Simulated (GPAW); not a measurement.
# STM contrast on SbI3 monolayer, part 2 of 2

Wanted: filled- and empty-state images of SbI3 monolayer, with its work function.

GPAW 26.7.0; GPAW, PAW setups; layer in a repeated cell with vacuum, relaxation of atoms and in-plane cell (the session's first sound run).

So far. Step 2 (Relaxing the atoms): The relaxation lowered the energy of the cell by 4.73 eV (energies extrapolated to zero smearing; the optimiser's log prints free energies). The largest force left on a free atom is 0.0024 eV/Å.

### Step 3. The slab's potential (continued)

Level of this step: GPAW, PAW setups; slab in vacuum (GPAW).

Tip height over the top atom over a1 and a2. Sample bias 2 V, constant current at the mean current 3.5 Å over the top atom.

Values in Å, 12 rows by 16 columns, each cell a mean:
```
3.43 3.51 3.61 3.69 3.72 3.69 3.60 3.44 3.29 3.26 3.33 3.43 3.49 3.50 3.47 3.43
3.47 3.53 3.61 3.65 3.64 3.57 3.45 3.33 3.31 3.40 3.51 3.59 3.62 3.59 3.53 3.48
3.44 3.47 3.51 3.52 3.48 3.39 3.31 3.31 3.44 3.56 3.66 3.70 3.70 3.65 3.57 3.48
3.33 3.33 3.35 3.35 3.30 3.26 3.27 3.39 3.53 3.65 3.71 3.73 3.70 3.64 3.52 3.40
3.24 3.27 3.30 3.31 3.28 3.26 3.30 3.42 3.54 3.64 3.68 3.68 3.63 3.52 3.39 3.27
3.35 3.42 3.45 3.44 3.38 3.31 3.30 3.36 3.46 3.54 3.57 3.54 3.47 3.37 3.29 3.28
3.57 3.61 3.60 3.54 3.43 3.31 3.25 3.27 3.34 3.39 3.40 3.36 3.31 3.32 3.39 3.48
3.71 3.70 3.65 3.54 3.41 3.29 3.25 3.27 3.29 3.29 3.26 3.26 3.32 3.45 3.57 3.66
3.72 3.68 3.60 3.49 3.40 3.38 3.40 3.41 3.38 3.31 3.26 3.31 3.45 3.58 3.67 3.72
3.65 3.58 3.50 3.47 3.50 3.55 3.57 3.54 3.46 3.35 3.29 3.37 3.50 3.61 3.67 3.68
3.50 3.46 3.48 3.55 3.64 3.68 3.67 3.60 3.46 3.33 3.28 3.36 3.47 3.55 3.58 3.55
3.41 3.45 3.55 3.65 3.72 3.72 3.68 3.56 3.38 3.25 3.26 3.35 3.44 3.47 3.47 3.44
```
Columns: a1 from 0 to 0.972; rows upwards: a2 from 0 to 0.972.

Local density of states summed over the bias window over a1 and a2. Sample bias 2 V, constant height 3.5 Å over the top atom.

Ten even steps from '_' (3.01 × 1e-5 arbitrary) to '@' (8.76 × 1e-5 arbitrary), each cell a mean:
```
::::::--==++**##%%@@@@@@%%##**==--::..__________....::::--------::::::::
::::----==++**##%%%%%%%%##**==--::..________....::::----====------::::::
::::--====++**########**++==--::..________..::----==++++++++====------::
::::----====++++++++====--::....______..::--==++****######****++==----::
::::::::----====------::....______....::--==++**##%%%%%%%%##**++====--::
........::::::::::......__________..::--==**##%%@@@@@@@@%%##**++==--::::
..____............______________..::--==++##%%@@@@@@@@@@%%##**++--::....
______________________________....::--==**##%%%%@@@@%%%%##**++--::....__
______________________________....::--==++**##########**++==--::..______
____..................________....::::--==++++++++++++==--::....________
....::::--------::::....________....::::----======----::::..__________..
--====++++++====--::....____________......::::::::......________....::::
++**####****++==--::....________________..........__________....::--==++
%%%%%%%%####**==--::....__________________________________..::--==++**##
@@@@@@%%##**++==--::....______________________________....::--++**##%%@@
@@@@%%##**++==--::::......................__________....::--++**##%%@@@@
%%%%##**++==--::::::::::::----------::::....________..::--==++##%%%%@@@@
****++====--::::::----====++++++====--::....______....::--==++**########
++==------::::----==++**********++==--::....______....::--==++++******++
----::::::----==++**####%%%%####**==--::..________....::----==========--
::::::::::--==++**##%%@@@@@@%%##++==::..__________....::::----------::::
....::::--==++**%%@@@@@@@@%%##**==--::..__________....::::::::::::::::::
```
Columns: a1 from 0 to 0.972; rows upwards: a2 from 0 to 0.972.

The layer is gapped, so the Fermi level lies somewhere inside the gap, set by smearing and numerics, and these work functions are no property of the material; the band edges below the vacuum level are. The potential is flat to 6.8e-5 eV/Å where it is read, so the vacuum is wide enough.

### Step 4. Outcome

* work function, upper and lower face (Fermi level placed in the gap by the smearing): 5.094 and 5.089 eV
* ionisation energy from the upper face (highest filled level on the mesh): 6.27 eV
* electron affinity from the upper face (lowest empty Kohn-Sham level on the mesh): 4.03 eV
* dipole along the normal: -8.9e-4 e Å, near the numerical noise
* corrugation at -1.5 V: 0.866 Å
* corrugation at 2 V: 0.517 Å

In words: The corrugation at constant current is largest at -1.5 V, where the tip height varies by 0.87 Å over the cell. Negative sample bias images filled states, positive bias empty ones. The levels nearest the Fermi level on the mesh lie 2.24 eV apart, so the slab is gapped there: the smearing puts the Fermi level inside the gap, and from either face the ionisation energy is the work function plus 1.2 eV. Both are Kohn-Sham levels on the mesh, and semilocal gaps are too small, so the affinity tends to come out too large and the ionisation energy too small. The images are of Tersoff-Hamann type: an s-wave tip, no tip-sample forces, heights closer than in a microscope. The starting lattice was a guess from atomic radii; the relaxation moved it by 11 %. With elements this heavy, spin-orbit coupling can move band edges by tenths of an eV. Biases count from a Fermi level whose place in the gap is arbitrary, so only their reach past the band edges has a meaning. The small printed dipole stands for a step of 3.2 meV from the lower to the upper face, and the probes find 5.2 meV; values this small are near the numerical noise of both. The layer's cell and atoms come from the relaxation; spin-orbit coupling and temperature are left out.

Wall times of the underlying runs (GPAW, PBE, SbI3, 8 atoms, k-mesh 6×6), all on 1 thread of Arm Neoverse V1, shared host:

| run | cutoff | wall time |
| --- | --- | --- |
| relaxation | 600 eV | 83 min |
| whole script | 400 eV | 13 min |

[Logs are printed without paths, hosts, clocks, repeated set-up lines and the standing remarks that a program may print on its own settings, such as how far it seeks lower states.]

[Hosts, paths, dates, database ids (printed as entryN), source tags and the programs' standing remarks are cut or masked in the printed files.]
